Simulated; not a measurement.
# Minibands of SnSe2/MgBr2 superlattices

How do the layer thicknesses change the gap of SnSe2/MgBr2? The crystals are SnSe2 1T layers and MgBr2 1T layers, on a common net of side 3.835 Å (-0.1 % and +0.1 % against typed lattice constants near PBE's). Layer spacings come from each crystal relaxed along the normal on that net, and the joins take the mean spacing. The stacks are then relaxed. The first steps treat the bulk crystals alone. r2SCAN has lattice constants of its own, so the true strain differs.

Program: an electronic-structure code. Level of theory: r2SCAN+D3(BJ) DFT, plane waves, PAW files, in the first sound run; inputs show where later runs differ. Results are calculated unless marked as measured.

### 1. The starting structure

It takes space group P-3m1 (No. 164, trigonal). Conventional cell: a = 3.835 Å, b = 3.835 Å, c = 6.140 Å, α = 90.00°, β = 90.00°, γ = 120.00°. Nearest to Se lie 3 Sn at 2.73 Å. Nearest to Sn lie 6 Se at 2.73 Å. Farther neighbours and most contacts between anions are not listed.

### 2. Relaxing along the normal, strain -0.0013, crystal SnSe2 1T layers

The crystal is held to the common net and relaxed along the normal.

Input file input.yaml:

```yaml
crystal:
  lattice:
    - [3.835, 0.0, 0.0]
    - [-1.9175, 3.3212074235, 0.0]
    - [0.0, 0.0, 6.14]
  atoms:
    - { symbol: Se, position: [0.3333333333, 0.6666666667, 0.0] }
    - { symbol: Sn, position: [0.0, 0.0, 0.2589576547] }
    - { symbol: Se, position: [0.6666666667, 0.3333333333, 0.5179153094] }
kpoints:
  mp_grid: { grid: [8, 8, 4] }
scf:
  occupations: { method: fixed }
  max_iter: 120
hamiltonian:
  xc: r2scan
  dispersion: d3bj
output: {}
relax:
  f_tol: 0.01
  max_steps: 40
  cell: { fix: [a, b, angles] }
```

Command:

```
dft run input.yaml --threads 4 --pin off --max-ram 10240MiB --backend cpu --events-out ev --progress --plain --runs-dir out
```

Numbers of over 12 decimals in the logs are rounded to 6 here.

Output:

```text
Warning: the engine holds no damping parameters fitted to this dispersion correction and functional, so the run takes those fitted to r2scan beside the three-body term, which d3bj leaves out (hamiltonian.dispersion, under Limitations)
Engine: dft, aarch64-unknown-linux-gnu
Pseudopotentials: kind: paw
Pseudopotential: Se, paw, valence charge 16, recommended cutoff 500 eV (meta_gga), Se.paw
Pseudopotential: Sn, paw, valence charge 14, recommended cutoff 500 eV (meta_gga), Sn.paw
Functional definition: r2SCAN
  parameter k0 = 0.174
  parameter k1 = 0.065
  parameter a1 = 4.9479
  exchange = r2scan_x(k0 = k0, k1 = k1, a1 = a1)
  correlation = r2scan_c
Crystal: 3 atoms, lattice volume = 78.204 Å³
Basis set: ecut = 500 eV, 1961 PW (Γ), exchange–correlation on 120×120×180 points (64 copies of the dense FFT grid, shifted against one another)
Bands: 28, of which v1, the nominal top of the filled ones, is band 23 counted from 1 (22 counted from 0)
Symmetry: 12 space group operations
Space group: P-3m1 (ITA 164), of the structure as read, at distance tolerance 4.3e-5 Å
k-points: 35 of 256
Non-local potential: Se, projectors of the file, l = 0: 2, l = 1: 2, l = 2: 3, l = 3: 1
Non-local potential: Sn, projectors of the file, l = 0: 2, l = 1: 2, l = 2: 2, l = 3: 2
PAW form: soft (Blöchl's): semilocal exchange-correlation on the pseudo side does not see the compensation charge
PAW frozen core: Se, regenerated for the run's functional (the file was generated under x = pbe(κ = 0.804, μ = 0.219515), c = pbe(β = 0.066725))
PAW frozen core: Sn, regenerated for the run's functional (the file was generated under x = pbe(κ = 0.804, μ = 0.219515), c = pbe(β = 0.066725))
PAW one-centre angular grid: Se, 590 points (default); XC on 160 Gauss nodes
PAW one-centre angular grid: Sn, 590 points (default); XC on 249 of its mesh's 2787 points in the sphere
Initial density: superposition of atomic densities (neutral atoms: chi_scale 0, normalization atom), corrected by the library's trained network
Initial wavefunctions: pseudopotential atomic-orbital guess
Functional: x = r2scan, c = r2scan; τ floored in thin density (d = 2e-4 eV/Å³)
SCF iter   1: F=—  HF=-16996.637824 eV  |F-HF|=—  |Δ(HF+E_count)|=         —  Δρ=6.69e-3  dr2=5.64e-2  dr2_τ=6.54e-3  ethr=1.77e-3  ⟨swp⟩=5.0  Hψ=3574  notcnv=0  defer=104
preconditioner: auto → Resta (q_TF=auto, 2.497 Å⁻¹)  ε∞=2.6  [insulator: Δε(μ)=1.010 eV  Ē_g=16.814 eV  n_scr=22 (ndim 8)  ℏωp=21.4 eV  f_vac=0.061  ε∞_Penn≈2.6]
SCF iter   2: F=—  HF=-16996.649633 eV  |F-HF|=—  |Δ(HF+E_count)|=   1.18e-2  Δρ=3.04e-3  dr2=5.18e-3  dr2_τ=2.36e-4  ethr=1.23e-4  ⟨swp⟩=2.9  Hψ=2078  notcnv=0  defer=104
SCF iter   3: F=—  HF=-16996.650059 eV  |F-HF|=—  |Δ(HF+E_count)|=   4.26e-4  Δρ=1.20e-3  dr2=7.84e-4  dr2_τ=1.45e-5  ethr=1.13e-5  ⟨swp⟩=2.9  Hψ=1744  notcnv=0  defer=70
automatic band count: iteration 3 solves 27 bands in place of 28: the levels show a gap, and the empty bands left out lie too high to hold charge; the band table lists the bands solved (type scf.n_extra_bands for more)
SCF iter   4: F=—  HF=-16996.650152 eV  |F-HF|=—  |Δ(HF+E_count)|=   9.26e-5  Δρ=2.19e-4  dr2=2.24e-5  dr2_τ=9.65e-7  ethr=1.70e-6  ⟨swp⟩=2.0  Hψ=1283  notcnv=0  defer=70
SCF iter   5: F=—  HF=-16996.650164 eV  |F-HF|=—  |Δ(HF+E_count)|=   1.19e-5  Δρ=6.56e-5  dr2=2.24e-6  dr2_τ=5.82e-8  ethr=4.86e-8  ⟨swp⟩=2.0  Hψ=1691  notcnv=0
SCF iter   6: F=-16996.650165 eV  HF=-16996.650165 eV  |F-HF|=1.33e-8  |Δ(HF+E_count)|=   1.56e-6  Δρ=7.77e-6  dr2=5.28e-8  dr2_τ=6.76e-10  ethr=2.17e-10  ⟨swp⟩=3.5  Hψ=3942  notcnv=0
SCF 1 converged in 6 iterations: F = -16996.650165 eV  dr2 = 5.28e-8
  greatest PAW one-centre occupation: 1.000 electrons in one spin orbital (limit 2), on the Se atom at site 2 (counted from 0), in its partial waves of l = 2
relax step   1: F+E_penalty+E_count = -16996.65016538 eV  Δ(F+E_penalty+E_count) = +0.000e0 eV  max|allowed force component| = 2.263e-1 eV/Å  Δτ_max = 0.0000 Å  P = -0.761 GPa  Ω = 78.204 Å³  fix = [a, b, alpha, beta, gamma]  reactions: a -0.671, b -0.671 GPa  (6 SCF iters, dr2 threshold 1.00e-7 eV, accepted)
Crystal: 3 atoms, lattice volume = 79.191 Å³
Basis set: ecut = 500 eV, 1985 PW (Γ), exchange–correlation on 120×120×180 points (64 copies of the dense FFT grid, shifted against one another)
Initial density: handed on by an earlier stage of this run
Initial wavefunctions: those handed on with the density
iter 1 solved again at ethr=5.29e-5 eV; its pass at ethr=3.10e-3 eV (dr2=2.43e-2 eV) is discarded
SCF iter   1: F=—  HF=-16996.552568 eV  |F-HF|=—  |Δ(HF+E_count)|=         —  Δρ=5.72e-3  dr2=2.41e-2  dr2_τ=4.08e-2  ethr=5.29e-5  ⟨swp⟩=2.0  Hψ=4443  notcnv=0  defer=58
automatic band count: iteration 1 solves 27 bands in place of 28: the levels show a gap, and the empty bands left out lie too high to hold charge; the band table lists the bands solved (type scf.n_extra_bands for more)
preconditioner: auto → Resta (q_TF=auto, 2.492 Å⁻¹)  ε∞=2.7  [insulator: Δε(μ)=1.154 eV  Ē_g=16.517 eV  n_scr=22 (ndim 8)  ℏωp=21.3 eV  f_vac=0.109  ε∞_Penn≈2.7]
SCF iter   2: F=—  HF=-16996.622802 eV  |F-HF|=—  |Δ(HF+E_count)|=   7.02e-2  Δρ=2.77e-3  dr2=4.49e-3  dr2_τ=5.13e-5  ethr=5.23e-5  ⟨swp⟩=2.9  Hψ=1331  notcnv=0  defer=70
SCF iter   3: F=—  HF=-16996.623053 eV  |F-HF|=—  |Δ(HF+E_count)|=   2.51e-4  Δρ=6.62e-4  dr2=3.41e-4  dr2_τ=1.13e-5  ethr=9.75e-6  ⟨swp⟩=2.0  Hψ=1317  notcnv=0  defer=70
SCF iter   4: F=—  HF=-16996.623211 eV  |F-HF|=—  |Δ(HF+E_count)|=   1.58e-4  Δρ=1.84e-4  dr2=2.79e-5  dr2_τ=1.02e-6  ethr=7.41e-7  ⟨swp⟩=2.0  Hψ=1820  notcnv=0  defer=70
SCF iter   5: F=—  HF=-16996.623212 eV  |F-HF|=—  |Δ(HF+E_count)|=   1.29e-6  Δρ=6.97e-5  dr2=4.01e-6  dr2_τ=6.98e-8  ethr=6.06e-8  ⟨swp⟩=2.0  Hψ=1750  notcnv=0  defer=2
SCF iter   6: F=-16996.623215 eV  HF=-16996.623215 eV  |F-HF|=1.55e-7  |Δ(HF+E_count)|=   2.03e-6  Δρ=1.57e-5  dr2=2.32e-7  dr2_τ=3.11e-9  ethr=6.52e-10  ⟨swp⟩=3.0  Hψ=3899  notcnv=0
SCF 2 converged in 6 iterations: F = -16996.623215 eV  dr2 = 2.32e-7
relax step   2: F+E_penalty+E_count = -16996.62321468 eV  Δ(F+E_penalty+E_count) = +2.695e-2 eV  max|allowed force component| = 5.994e-1 eV/Å  Δτ_max = 0.0938 Å  P = +1.844 GPa  Ω = 79.191 Å³  energy of the carried Pulay correction = -3.709e-5 eV  fix = [a, b, alpha, beta, gamma]  (6 SCF iters, dr2 threshold 3.00e-7 eV, rejected (line search))
Crystal: 3 atoms, lattice volume = 78.828 Å³
iter 1 solved again at ethr=2.46e-5 eV; its pass at ethr=3.10e-3 eV (dr2=1.13e-2 eV) is discarded
SCF iter   1: F=—  HF=-16996.661767 eV  |F-HF|=—  |Δ(HF+E_count)|=         —  Δρ=3.85e-3  dr2=1.23e-2  dr2_τ=1.77e-2  ethr=2.46e-5  ⟨swp⟩=2.0  Hψ=3775  notcnv=0  defer=64
automatic band count: iteration 1 solves 27 bands in place of 28: the levels show a gap, and the empty bands left out lie too high to hold charge; the band table lists the bands solved (type scf.n_extra_bands for more)
preconditioner: auto → Resta (q_TF=auto, 2.494 Å⁻¹)  ε∞=2.7  [insulator: Δε(μ)=0.994 eV  Ē_g=16.405 eV  n_scr=22 (ndim 8)  ℏωp=21.3 eV  f_vac=0.081  ε∞_Penn≈2.7]
SCF iter   2: F=—  HF=-16996.655683 eV  |F-HF|=—  |Δ(HF+E_count)|=   6.08e-3  Δρ=1.88e-3  dr2=1.96e-3  dr2_τ=2.13e-5  ethr=2.46e-5  ⟨swp⟩=2.7  Hψ=1324  notcnv=0  defer=68
SCF iter   3: F=—  HF=-16996.655895 eV  |F-HF|=—  |Δ(HF+E_count)|=   2.12e-4  Δρ=5.17e-4  dr2=2.11e-4  dr2_τ=5.22e-6  ethr=4.26e-6  ⟨swp⟩=2.9  Hψ=1645  notcnv=0  defer=70
SCF iter   4: F=—  HF=-16996.655974 eV  |F-HF|=—  |Δ(HF+E_count)|=   7.90e-5  Δρ=1.38e-4  dr2=1.47e-5  dr2_τ=4.08e-7  ethr=4.60e-7  ⟨swp⟩=2.0  Hψ=1819  notcnv=0  defer=70
SCF iter   5: F=—  HF=-16996.655974 eV  |F-HF|=—  |Δ(HF+E_count)|=   5.85e-8  Δρ=4.25e-5  dr2=1.45e-6  dr2_τ=4.52e-8  ethr=3.21e-8  ⟨swp⟩=2.0  Hψ=1750  notcnv=0  defer=2
SCF iter   6: F=—  HF=-16996.655975 eV  |F-HF|=—  |Δ(HF+E_count)|=   6.93e-7  Δρ=1.23e-5  dr2=1.31e-7  dr2_τ=1.62e-9  ethr=3.14e-9  ⟨swp⟩=2.0  Hψ=1750  notcnv=0  defer=1
SCF iter   7: F=—  HF=-16996.655975 eV  |F-HF|=—  |Δ(HF+E_count)|=   1.23e-7  Δρ=3.33e-6  dr2=7.64e-9  dr2_τ=2.09e-10  ethr=2.84e-10  ⟨swp⟩=2.0  Hψ=1400  notcnv=0  defer=1
SCF iter   8: F=—  HF=-16996.655975 eV  |F-HF|=—  |Δ(HF+E_count)|=   3.74e-9  Δρ=6.31e-7  dr2=3.05e-10  dr2_τ=7.19e-12  ethr=1.66e-11  ⟨swp⟩=2.0  Hψ=1719  notcnv=0  defer=1
SCF iter   9: F=-16996.655975 eV  HF=-16996.655975 eV  |F-HF|=1.46e-11  |Δ(HF+E_count)|=  1.86e-10  Δρ=1.35e-7  dr2=1.69e-11  dr2_τ=5.94e-13  ethr=1.00e-12  ⟨swp⟩=6.7  Hψ=4634  notcnv=0
SCF 3 converged in 9 iterations: F = -16996.655975 eV  dr2 = 1.69e-11
relax step   3: F+E_penalty+E_count = -16996.65597525 eV  Δ(F+E_penalty+E_count) = -5.810e-3 eV  max|allowed force component| = 9.156e-3 eV/Å  Δτ_max = 0.0319 Å  P = -0.196 GPa  Ω = 78.828 Å³  energy of the carried Pulay correction = -2.350e-5 eV  fix = [a, b, alpha, beta, gamma]  reactions: a -0.321, b -0.321 GPa  (9 SCF iters, accepted)
[...]
relax step   4: F+E_penalty+E_count = -16996.65606497 eV  Δ(F+E_penalty+E_count) = -8.971e-5 eV  max|allowed force component| = 3.022e-3 eV/Å  Δτ_max = 0.0049 Å  P = -0.203 GPa  Ω = 79.042 Å³  energy of the carried Pulay correction = -3.153e-5 eV  fix = [a, b, alpha, beta, gamma]  reactions: a -0.328, b -0.328 GPa  (6 SCF iters, dr2 threshold 7.48e-9 eV, accepted)
Basis set: ecut = 500 eV, 1985 PW (Γ), exchange–correlation on 120×120×192 points (64 copies of the dense FFT grid, shifted against one another)
Initial wavefunctions: pseudopotential atomic-orbital guess (no wavefunctions were taken with the density)
iter 1 solved again at ethr=1.21e-7 eV; its pass at ethr=3.10e-3 eV (dr2=5.54e-5 eV) is discarded
SCF iter   1: F=—  HF=-16996.656076 eV  |F-HF|=—  |Δ(HF+E_count)|=         —  Δρ=5.20e-5  dr2=3.98e-8  dr2_τ=6.85e-9  ethr=1.21e-7  ⟨swp⟩=3.1  Hψ=6269  notcnv=0  defer=104
preconditioner: auto → Resta (q_TF=auto, 2.493 Å⁻¹)  ε∞=2.6  [insulator: Δε(μ)=1.047 eV  Ē_g=16.904 eV  n_scr=22 (ndim 8)  ℏωp=21.3 eV  f_vac=0.087  ε∞_Penn≈2.6]
SCF iter   2: F=—  HF=-16996.656096 eV  |F-HF|=—  |Δ(HF+E_count)|=   1.94e-5  Δρ=2.62e-5  dr2=1.00e-8  dr2_τ=1.67e-7  ethr=8.65e-11  ⟨swp⟩=2.2  Hψ=1589  notcnv=0  defer=73
SCF iter   3: F=—  HF=-16996.656099 eV  |F-HF|=—  |Δ(HF+E_count)|=   3.28e-6  Δρ=7.34e-7  dr2=1.91e-10  dr2_τ=9.60e-11  ethr=2.18e-11  ⟨swp⟩=2.3  Hψ=1234  notcnv=0  defer=75
SCF iter   4: F=-16996.656099 eV  HF=-16996.656099 eV  |F-HF|=0.00e0  |Δ(HF+E_count)|=   2.65e-9  Δρ=1.30e-7  dr2=1.81e-11  dr2_τ=1.35e-12  ethr=1.00e-12  ⟨swp⟩=6.7  Hψ=4573  notcnv=0
SCF 5 converged in 4 iterations: F = -16996.656099 eV  dr2 = 1.81e-11
relax step   5: F+E_penalty+E_count = -16996.65609893 eV  Δ(F+E_penalty+E_count) = -3.396e-5 eV  max|allowed force component| = 3.017e-3 eV/Å  Δτ_max = 0.0000 Å  P = -0.203 GPa  Ω = 79.042 Å³  fix = [a, b, alpha, beta, gamma]  reactions: a -0.328, b -0.328 GPa  stress off target by 4.77e-2 GPa on what of the cell is left free  SCF on the basis re-selected at this cell (its energy is not comparable with the rows above)  (4 SCF iters)
basis re-selected at this cell: Δ(F+E_penalty+E_count) = -3.396e-5 eV, ΔP = +0.001 GPa vs the last step (what re-selecting the basis moved, of the pressure what is left beyond the Pulay correction that the steps carried, after the strain that the cell walked since its last selection, with what the two solves' SCF thresholds leave and, on support functions, any second-order correction that the steps lacked; it is no measure of the basis error at this ecutwfc). The dense FFT grid was sized anew with the basis: this SCF ran on 30×30×48 points, the steps before it on 30×30×45, so part of this shift can come from that change (see relax.cell in the input reference). [rest of the remark cut]
SCF converged after 4 iterations
Free energy (F): -16996.656099 eV
Harris-Foulkes:  -16996.656099 eV  (|F-HF|=0.00e0)
Internal energy: -16996.656099 eV  (E = F + TS)
E sigma→0 (E₀):  -16996.656099 eV
Fermi energy:    7.460411 eV
--- Per-component energies (eV) ---
  E_band       = -908.783256
  E_kinetic    = 424.615463
  E_local      = -6108.434876  (includes V_loc(G=0)·N_el)
  E_nonlocal   = -1221.997869
  E_hartree    = 3126.434698
  E_xc         = -569.628659
  E_vxc        = -313.787176  (∫ρ·V_xc dr)
  E_paw        = -8014.910614  (= ΣΔE_a)
  E_vpaw       = 41.262608  (= ΣTr[D̂ρ^β])
  E_aug_tail   = -0.000421  (compensation charges beyond the density's cutoff)
  E_vtau       = 16.689500  (kinetic-family band-sum trace: ∫τ·v_τ [+ j·A + Jᵃ·Aᵃ] dr)
  E_ewald      = -4629.443064
  E_disp       = -0.496539  (pairwise vdW)
  E_core_change = -2.794221  (= ΣΔE_core)
  E_smearing   = -0.000000  (= −TS)
  E_closure    = 0.000000  (closes the sum)
  Σ components = -16996.656099   (vs F -16996.656099, Δ=0.00e0)
--- Forces (eV/Å), atoms counted from 1 ---
  atom   1  Se     0.00000000    -0.00000000    -0.00301680
  atom   2  Sn     0.00000000     0.00000000     0.00000000
  atom   3  Se     0.00000000     0.00000000     0.00301680
  max |Σ_I F_I| component: 9.25e-18 eV/Å
--- Stress (GPa, compression-positive) ---
       -0.327709      -0.000000      -0.000000
       -0.000000      -0.327709       0.000000
       -0.000000       0.000000       0.047734
  P = ⅓ Tr σ = -0.2026 GPa (-2.026 kbar)
--- Relaxed structure (4 steps of the walk, 3 accepted, 1 SCFs on fresh bases) ---
  F+E_penalty+E_count = -16996.65609893 eV   max|allowed force component| = 3.017e-3 eV/Å   (the final SCF, on the basis selected at the relaxed cell)
  cell:  # Å, volume = 79.0423 Å³
    - [3.835000, 0, 0]
    - [-1.917500, 3.321207, 0]
    - [0, 0, 6.205804]
  atoms:
    - { symbol: Se, position: [0.333333, 0.666667, 0.00599722] }
    - { symbol: Sn, position: [0, 0, 0.258958] }
    - { symbol: Se, position: [0.666667, 0.333333, 0.511918] }
```

Run time: 14 s. Hardware: 4 threads of Arm Neoverse V2, shared host; peak memory 0.63 GiB.

Step by step:

```
step  energy less that of the first step (eV)  largest force component (eV/Å)  pressure (GPa)  volume (Å³)
   1                                   0.0000                          0.2263           -0.76        78.20
   2                                   0.0269                          0.5994            1.84        79.19
   3                                  -0.0058                          0.0092           -0.20        78.83
   4                                  -0.0059                          0.0030           -0.20        79.04
  5*                                  -0.0059                          0.0030           -0.20        79.04
```

Relaxation steps marked * repeat the geometry before them on a plane-wave basis chosen anew for their cell, so energy and pressure can jump there. Relaxation step 2 was tried and not accepted.

The run keeps the 12 symmetry operations that it works with, so distortions that break them were not tested.

```
conventional cell, symmetrised  before  after  change
                         a (Å)   3.835  3.835  -0.0 %
                         b (Å)   3.835  3.835  -0.0 %
                         c (Å)   6.140  6.206  +1.1 %
              volume (Å³/atom)   26.07  26.35  +1.1 %
```

The atoms that moved most (Å, as changes of fractional coordinates times the final cell):

```
atom     dx     dy      dz  length
 Se3  0.000  0.000  -0.037   0.037
 Se1  0.000  0.000   0.037   0.037
```

Final coordinates:

```xyz
3
Lattice="3.8350 0.0000 0.0000 -1.9175 3.3212 0.0000 0.0000 0.0000 6.2058" Properties=species:S:1:pos:R:3 pbc="T T T"
Se    0.0000    2.2141    0.0372
Sn    0.0000    0.0000    1.6070
Se    1.9175    1.1071    3.1769
```

This step gave:

```yaml
free_energy: -16996.6561 eV
fermi_energy: 7.460 eV
pressure: -0.2026 GPa
```

The relaxation ends with a largest force component of 0.0030 eV/Å.

### 3. Band edges, strain -0.0013, crystal SnSe2 1T layers

This step: r2SCAN DFT, plane waves, PAW files.

The band edges of this cell are searched, off the mesh as well.

Input file input.yaml:

```yaml
crystal:
  lattice:
    - [3.835, 0.0, 0.0]
    - [-1.9175, 3.3212074235, 0.0]
    - [0.0, 0.0, 6.2058038486]
  atoms:
    - { symbol: Se, position: [0.3333333333, 0.6666666667, 0.0059972154] }
    - { symbol: Sn, position: [0.0, 0.0, 0.2589576547] }
    - { symbol: Se, position: [0.6666666667, 0.3333333333, 0.511918094] }
kpoints:
  mp_grid: { grid: [8, 8, 4] }
  band_path: { path: [VBM, CBM], npoints: 24 }
scf:
  occupations: { method: fixed }
  max_iter: 120
hamiltonian:
  xc: r2scan
output:
  eigenvalues: true
checkpoint:
  write: SnSe2.run
  compress: false
  write_wavefunctions: false
```

Output:

```text
[...]
Crystal: 3 atoms, lattice volume = 79.042 Å³
Basis set: ecut = 500 eV, 1985 PW (Γ), exchange–correlation on 120×120×192 points (64 copies of the dense FFT grid, shifted against one another)
Bands: 28, of which v1, the nominal top of the filled ones, is band 23 counted from 1 (22 counted from 0)
Symmetry: 12 space group operations
[...]
k-points: 35 of 256
[...]
SCF iter   1: F=—  HF=-16996.146022 eV  |F-HF|=—  |Δ(HF+E_count)|=         —  Δρ=6.56e-3  dr2=5.65e-2  dr2_τ=6.93e-3  ethr=1.77e-3  ⟨swp⟩=5.0  Hψ=3577  notcnv=0  defer=102
[...]
SCF iter   6: F=-16996.159560 eV  HF=-16996.159560 eV  |F-HF|=1.16e-8  |Δ(HF+E_count)|=   1.55e-6  Δρ=7.20e-6  dr2=4.61e-8  dr2_τ=5.76e-10  ethr=2.17e-10  ⟨swp⟩=7.6  Hψ=4451  notcnv=0
SCF 1 converged in 6 iterations: F = -16996.159560 eV  dr2 = 4.61e-8
[...]
NSCF: frozen V_eff on 34 k-points
[...]
SCF converged after 6 iterations
Free energy (F): -16996.159560 eV
[...]
Internal energy: -16996.159560 eV  (E = F + TS)
E sigma→0 (E₀):  -16996.159560 eV
Fermi energy:    7.460321 eV
[...]
--- Band table (eV; the first three rows and the last of 35) ---
  k-point 0: bands = [... 19 lower, 6.8676, 7.1453, 7.1453, 7.4078, 8.8824, 11.0147, 12.5154, 12.5154, ... 1 higher]
  k-point 1: bands = [... 19 lower, 6.8064, 6.8064, 7.2360, 7.2360, 9.7167, 11.0053, 12.3756, 12.3756, ... 1 higher]
  k-point 2: bands = [... 19 lower, 6.7644, 6.7644, 7.3083, 7.3083, 10.2591, 10.9544, 12.2436, 12.2436, ... 1 higher]
  k-point 34: bands = [... 19 lower, 3.5256, 4.1634, 6.9880, 7.1179, 9.9455, 12.5985, 12.6448, 13.9936, ... 1 higher]
```

Run time: 9.9 s. Hardware: 4 threads; peak memory 0.55 GiB.

In the SCF lines HF is the Harris–Foulkes energy and dr2 the Hartree energy of the density residual, in eV; the loop may stop once dr2 is under the threshold and the program's other checks hold. Hψ counts applications of the Hamiltonian.

This step gave:

- free energy: -16996.1596 eV
- gap on the k-mesh: 1.047 eV
- gap on path: 0.8995 eV, by band count; negative where bands overlap
- edge places on path: 0, 0.7276 1/A along the path

The electronic bands at the labelled points (eV, zero at the Fermi level (highest filled level under fixed occupations); # counts the bands kept):

```
  point     #3     #4     #5     #6    #7    #8    #9   #10
    VBM  -1.77  -0.60  -0.44   0.04  2.50  4.50  4.67  5.50
halfway  -2.63  -1.91  -0.80  -0.23  1.72  4.82  5.98  6.92
    CBM  -2.38  -2.19  -0.84  -0.57  0.94  4.70  5.84  6.45
```

The searched edges give 0.899 eV, under the 1.05 eV of the mesh, which misses an edge.

(Continued in part 2 of 5.)

[Logs are printed without paths, hosts, clocks, repeated set-up lines and the standing remarks that a program may print on its own settings, such as how far it seeks lower states.]

[Hosts, paths, dates, database ids (printed as entryN), source tags and the programs' standing remarks are cut or masked in the printed files.]
